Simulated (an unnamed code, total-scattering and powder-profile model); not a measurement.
# Local structure from G(r)

The sample is crystalline BaCr2H2. Simulated PDF in the usual small-box form: Gaussian pair peaks weighted by bi bj/⟨b⟩² (atomic numbers for X-rays), the baseline −4πρ₀r, resolution damping and a Fourier cut at Qmax. Settings: neutron weights, Uiso Ba 0.0027, Cr 0.0039, H 0.0064 Å², Qmax 30 Å⁻¹, Qdamp 0.06 Å⁻¹, Qbroad 0.02 Å⁻¹, δ₂ 1 Å², r up to 12.0 Å.

```text
 1.00  -1.19   1.20  -1.40   1.40  -2.01   1.60 -33.03
 1.80  -5.59   2.00  -1.31   2.20  26.37   2.40 -28.62
 2.60 -59.65   2.80 -16.38   3.00 -43.19   3.20  14.89
 3.40   6.48   3.60  62.91   3.80 134.85   4.00  37.69
 4.20 -61.57   4.40 -16.23   4.60 -62.19   4.80 -30.76
 5.00  -6.44   5.20  -7.97   5.40  39.23   5.60  -8.31
 5.80 -18.12   6.00 -49.36   6.20 -50.79   6.40   2.26
 6.60 109.31   6.80  52.81   7.00  73.82   7.20  -2.25
 7.40 -41.57   7.60 -37.29   7.80  13.49   8.00 -56.64
 8.20 -61.40   8.40 -34.52   8.60  80.87   8.80  19.70
 9.00  11.80   9.20 -42.74   9.40   2.23   9.60  33.15
 9.80  24.24  10.00 -21.10  10.20 101.10  10.40   0.85
10.60 -20.46  10.80 -86.58  11.00 -47.25  11.20 -44.89
11.40 -39.90  11.60  51.56  11.80 111.45  12.00 -33.11
```
(pairs of r in Å and G in Å⁻²)

Q: Which pairs make the first peaks, at what distances and how many?

| maximum (Å) | G (Å⁻²) | heaviest pairs near it |
| --- | --- | --- |
| 2.25 | 33.0 | Cr–Cr 2.258 Å, 3 per Cr on average |
| 3.58 | 64.0 | Ba–Cr 3.579 Å, 6 per Ba on average |
| 3.85 | 161.3 | Ba–Cr 3.812 Å, 6 per Ba on average; H–H 3.878 Å, 6 per H on average; Cr–Cr 3.878 Å, 6 per Cr on average |

Weights bi bj/⟨b⟩² an atom pair: Ba–Ba 27.18, Ba–Cr 19.49, Ba–H -20.05, Cr–Cr 13.97, Cr–H -14.37, H–H 14.78.

Pairs of H with the other elements have negative weight and lower G where they fall. Further pairs under 3.3 Å, not among the heaviest above: Cr–H 1.635 Å, 1 per Cr; Ba–H 2.520 Å, 6 per Ba; Cr–H 2.955 Å, 3 per Cr; H–H 3.219 Å, 3 per H.

Below the shortest distance G follows −4πρ₀r with ρ₀ = 0.0653 Å⁻³, a slope of -0.821 Å⁻³. The cut at Qmax adds ripples of period 2π/Qmax = 0.21 Å.

The structure:

Space group P-3m1 (no. 164), a = 3.8782 Å, c = 5.8763 Å.

```csv
site,atom,x,y,z
1a,Ba,0,0,0
2d,Cr,2/3,1/3,0.5249
2d,H,2/3,1/3,0.8032
```

The structure is made up (other elements in a known structure type) and was relaxed with DFT (PBE) in that symmetry; it need not be stable.

Run time: 44 s on 4 threads of Arm Neoverse V2, shared host (unnamed code, cell relaxation, PBE, spin-polarised, BaCr2H2, 5 atoms, k-mesh 7×7×6, cutoff 420 eV).

[Logs are printed without paths, hosts, clocks, repeated set-up lines and the standing remarks that a program may print on its own settings, such as how far it seeks lower states.]

[A formula made up here can match a known compound.]
